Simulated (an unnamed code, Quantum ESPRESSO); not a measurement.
# graphene, 4×4 cell, one C replaced by B: simulated STM images, part 2 of 3

Aim: filled- and empty-state images of graphene, 4×4 cell, one C replaced by B in the Tersoff-Hamann picture.

Quantum ESPRESSO 7.5; plane-wave DFT, LDA, GBRV ultrasoft pseudopotentials; geometry and cross-check by the unnamed code with PAW datasets.

So far. Step 2 (Relaxation with the unnamed code): The relaxation lowers the energy by 11 meV an atom. Step 4 (Potential by pp.x): The vacuum is flat to 0.1 meV/Å, so its level is well defined. Inside the slab the curve depends on the local part of the pseudopotentials; only the vacuum level has a meaning of its own.

### 7. Image for the window 0 to 1 eV

ildos1.in

```
&inputpp
  prefix = 'nscf'
  outdir = './out'
  filplot = 'ildos1.dat'
  plot_num = 10
  emin = -2.81
  emax = -1.81
/
```

On the command line:

```
> OMP_NUM_THREADS=1 mpirun -n 8 pp.x -in ildos1.in > ildos1.out
```

This step gave:

| Quantity | Value |
| --- | --- |
| corrugation, 0 to 1 eV, current set at 2.5 Å | 1.618 Å |
| decay constant κ of the states from 0 to 1 eV (the density falls as exp(−2κz)) | 1.704 Å⁻¹ |

Window 0 to 1 eV. Planar mean of the window's density against height over the top atom:

```
height over the top atom (Å)  planar mean of the window's density (e/Å³)
                        1.50                                      9.1e-4
                        1.70                                      4.7e-4
                        1.90                                      2.4e-4
                        2.10                                      1.2e-4
                        2.30                                      6.1e-5
                        2.50                                      3.0e-5
                        2.70                                      1.5e-5
                        2.90                                      7.5e-6
                        3.10                                      3.8e-6
                        3.30                                      1.9e-6
                        3.50                                      9.5e-7
                        3.70                                      4.9e-7
                        3.90                                      2.4e-7
                        4.10                                      1.4e-7
                        4.30                                      9.5e-8
                        4.50                                      5.4e-8
                        4.70                                      2.2e-8
                        4.90                                     -1.4e-9
```

Density over a1 and a2. Window 0 to 1 eV about the Fermi level; constant height, 2.5 Å over the top atom.

Ten even steps from '_' (0.04 × 1e-4 e/Å³) to '@' (2.44 × 1e-4 e/Å³), each cell a mean:
```
..--++**++--..______......________......________......______
..--==--::..______......________........________......______
..::::....______....__________....::....________......______
__..__________..____________..........____________..________
________________________..__________....____________________
____________________......________......____________________
__________________....::..____....::....____________________
__________________..::....__..........______________________
__________________......______....__________________________
____________________________________________________________
____________________________________________________..______
__________________________________________________......____
________________..........____________________..........____
______________..........____________________..........______
____________________________________________________________
____________________________________________________________
____......................__________________________________
__..::--============--::..__________________________________
..::==++####%%##**++--::____________________________________
..--++##@@@@@@##++--....____________________________________
..--++%%@@@@%%++--..________________________________________
..--++##%%**==::________..________________________....______
```
Columns: a1 from 0 to 0.979; rows upwards: a2 from 0 to 0.979.

Tip height over the top atom over a1 and a2. Window 0 to 1 eV about the Fermi level; constant current, set by the mean density at 2.5 Å.

Ten even steps from '0' (1.74 Å) to '9' (3.17 Å), each cell a mean:
```
578887622455542245554323555421
677775334555433556654334555433
666654445554334566654334555434
454434455433445555554334554434
222334443334554444554323444322
012344312455553345554212344320
334443224566554556654223444333
445443235566555566543344544444
444443334555445555433444444444
334443223333333332334443344544
134443212333332113444311345542
234443334455443334444223555532
444444455555544444444345565543
444444455555544444444455555544
432334433344433234445444444544
112344321234431023444322344443
035566655666531024444212344430
456788888876531234444334444321
578899999876432344444444444323
678999998765434444444444444334
678999987544444332333323444434
578999863234543212333213455422
```
Columns: a1 from 0 to 0.979; rows upwards: a2 from 0 to 0.979.

### 8. States from -0.4 to 0.4 eV

ildos2.in

```
&inputpp
  prefix = 'nscf'
  outdir = './out'
  filplot = 'ildos2.dat'
  plot_num = 10
  emin = -3.21
  emax = -2.41
/
```

On the command line:

```
> OMP_NUM_THREADS=1 mpirun -n 8 pp.x -in ildos2.in > ildos2.out
```

Read from the output:

```
corrugation, -0.4 to 0.4 eV, current set at 2.5 Å                                   : 1.415 Å
decay constant κ of the states from -0.4 to 0.4 eV (the density falls as exp(−2κz)) : 1.736 Å⁻¹
```

Window -0.4 to 0.4 eV. Table of planar mean of the window's density by height over the top atom:

```
height over the top atom (Å)  planar mean of the window's density (e/Å³)
                        1.50                                      9.1e-4
                        1.70                                      4.7e-4
                        1.90                                      2.4e-4
                        2.10                                      1.2e-4
                        2.30                                      5.9e-5
                        2.50                                      2.9e-5
                        2.70                                      1.5e-5
                        2.90                                      7.1e-6
                        3.10                                      3.6e-6
                        3.30                                      1.8e-6
                        3.50                                      8.7e-7
                        3.70                                      4.4e-7
                        3.90                                      2.1e-7
                        4.10                                      1.3e-7
                        4.30                                      8.5e-8
                        4.50                                      4.8e-8
                        4.70                                      1.8e-8
                        4.90                                     -4.4e-9
```

Tip height over the top atom over a1 and a2. Window -0.4 to 0.4 eV about the Fermi level; constant current, set by the mean density at 2.5 Å.

Values in Å, 12 rows by 16 columns, each cell a mean:
```
2.67 2.89 2.82 2.44 2.22 2.52 2.52 2.28 2.35 2.56 2.50 2.24 2.39 2.57 2.43 2.15
2.58 2.61 2.49 2.44 2.53 2.51 2.40 2.41 2.54 2.56 2.45 2.37 2.49 2.55 2.46 2.43
2.10 2.32 2.44 2.38 2.23 2.34 2.45 2.38 2.30 2.43 2.44 2.26 2.25 2.43 2.43 2.23
2.26 2.44 2.41 2.21 2.34 2.57 2.55 2.36 2.44 2.59 2.50 2.22 2.29 2.46 2.40 2.21
2.43 2.43 2.41 2.40 2.49 2.52 2.46 2.43 2.51 2.51 2.44 2.40 2.42 2.44 2.46 2.45
2.12 2.35 2.41 2.24 2.16 2.33 2.39 2.28 2.14 2.31 2.41 2.29 2.12 2.36 2.46 2.29
2.29 2.45 2.42 2.33 2.44 2.56 2.53 2.37 2.33 2.45 2.42 2.23 2.32 2.50 2.45 2.24
2.42 2.42 2.44 2.46 2.46 2.47 2.48 2.44 2.41 2.43 2.46 2.45 2.46 2.48 2.47 2.45
2.06 2.35 2.48 2.35 2.14 2.37 2.46 2.26 2.05 2.35 2.45 2.28 2.12 2.35 2.45 2.27
2.38 2.70 2.83 2.86 2.84 2.77 2.58 2.23 2.24 2.45 2.42 2.24 2.30 2.45 2.40 2.18
2.67 2.94 3.07 3.08 2.96 2.71 2.48 2.42 2.43 2.42 2.42 2.41 2.41 2.45 2.43 2.43
2.65 2.99 3.07 2.94 2.50 2.33 2.48 2.40 2.16 2.32 2.43 2.25 2.20 2.45 2.45 2.23
```
Columns: a1 from 0 to 0.979; rows upwards: a2 from 0 to 0.979.

### 9. Cross-check with the unnamed code

As a check, the same structure is run in the unnamed code.

Level of this step: plane-wave DFT, PBE, unnamed-code PAW (unnamed code).

input.yaml

```yaml
crystal:
  lattice:
    - [9.868, 0.0, 0.0]
    - [-4.934, 8.5459386845, 0.0]
    - [0.0, 0.0, 15.0]
  atoms:
    - { symbol: B, position: [0.1666666667, 0.0833333333, 0.5], spin: 1.0 }
    - { symbol: C, position: [0.1653752395, 0.3347786322, 0.5] }
    - { symbol: C, position: [0.1668392824, 0.5834196412, 0.5] }
    - { symbol: C, position: [0.1653752395, 0.8305966074, 0.5] }
    - { symbol: C, position: [0.4194033926, 0.0846247605, 0.5] }
    - { symbol: C, position: [0.4194033926, 0.3347786322, 0.5] }
    - { symbol: C, position: [0.416352177, 0.582704354, 0.5] }
    - { symbol: C, position: [0.416352177, 0.833647823, 0.5] }
[... 20 atom lines left out ...]
    - { symbol: C, position: [0.832216467, 0.1668912919, 0.5] }
    - { symbol: C, position: [0.8333333333, 0.4166666667, 0.5] }
    - { symbol: C, position: [0.832216467, 0.6653251751, 0.5] }
    - { symbol: C, position: [0.8329672766, 0.9164836383, 0.5] }
magnetization:
  spin_polarized: true
kpoints:
  mp_grid: { grid: [5, 5, 1] }
hamiltonian:
  xc: pbe
scf:
  occupations: { method: fermi_dirac, width: 0.05 }
  convergence: { dr2_threshold: 1.0e-08 }
output:
  band_densities:
    - { e_range: [-1.0, 0.0] }
    - { e_range: [0.0, 1.0] }
    - { e_range: [-0.4, 0.4] }
  write_potential: true
  write_density: true
  volumetric_format: npy
```

On the command line:

```
> dft run input.yaml --threads 8 --pin off --max-ram 16384MiB --backend cpu --events-out ev --progress --plain --runs-dir out
```

Run time: 31 s. Hardware: 8 threads; peak memory 4.7 GiB.

Read from the output:

* free energy: -7933.9879 eV
* energy at zero smearing: -7933.9713 eV
* smearing term TS: 0.03322 eV
* Fermi energy: -2.505 eV
* corrugation, -1 to 0 eV, current set at 2.5 Å: 1.561 Å
* corrugation, -1 to 0 eV, current set at 3.5 Å: 1.480 Å
* decay constant κ of the states from -1 to 0 eV (the density falls as exp(−2κz)): 1.621 Å⁻¹
* apparent barrier height (κ/0.512)², -1 to 0 eV: 10.01 eV
* corrugation, 0 to 1 eV, current set at 2.5 Å: 1.665 Å
* corrugation, 0 to 1 eV, current set at 3.5 Å: 1.445 Å
* decay constant κ of the states from 0 to 1 eV (the density falls as exp(−2κz)): 1.548 Å⁻¹
* apparent barrier height (κ/0.512)², 0 to 1 eV: 9.124 eV
* corrugation, -0.4 to 0.4 eV, current set at 2.5 Å: 1.491 Å
* corrugation, -0.4 to 0.4 eV, current set at 3.5 Å: 1.326 Å

Tip height over the top atom over a1 and a2. Window -1 to 0 eV about the Fermi level; constant current, set by the mean density at 2.5 Å.

Ten even steps from '_' (1.68 Å) to '@' (3.16 Å), each cell a mean:
```
++##%%%%%%%%%%**++::--==++****++++--::==++++**++==--::==++******++==::::
**####%%####**++====++********++==----==++++++++==--==++********++==--==
************++++++++********++==----==++++++====--==++++********++++++++
++++++++++++++++++++++++++====------========------====++++++++++++++++++
----====++++++++====------------------------------------====++++++++==--
__::====++++==--::::----==========----============--::::--====++++==--..
--====++====------==++++++++++====--====++++++++++==------====++====--::
================++++++++++++====----==++++++**++++++====================
====----====++++++++++++====--------====++++++++++====----==============
--::::--====++++====------========------====++++====--::::----========--
____::--======--::::--==++++++++==--::::--======--::..__..::----==----..
::----========----==++********++++==----========--::::..::::------::::..
==============++++++**********++++++==============----------------------
======++++++++++++++++++++++++++++++++++==============----------========
----====++++++++====----==++++++++++==----============--::::--==========
..::--==++++++++==::::--==++++++++--::..::--========::....::--======--::
..--++************************++==::..::--========::..__::--========--..
==++**####%%%%%%%%%%%%%%####**++==----==========--::::::--============--
****##%%%%@@@@@@@@@@@@%%####**++++++++++==========----========++++++++++
**##%%@@@@@@@@@@@@@@%%##****++++++++++==========++============++++++++++
**##%%@@@@@@@@@@@@%%##++++++++++++++==----==++++++++==----==++++++++====
++##%%@@@@@@@@%%##**----==++++++++==::::==++++++++==::::--++++++++==--::
```
Columns: a1 from 0 to 0.972; rows upwards: a2 from 0 to 0.972.

(Continued in part 3 of 3.)

[Logs are printed without paths, hosts, clocks, repeated set-up lines and the standing remarks that a program may print on its own settings, such as how far it seeks lower states.]

[Hosts, paths, dates, database ids (printed as entryN), source tags and the programs' standing remarks are cut or masked in the printed files.]

[Maps of the electrostatic potential energy from the unnamed code leave out the sawtooth potential of an applied field or a dipole correction, so their vacuum need not be flat; planar profiles and work functions include it.]
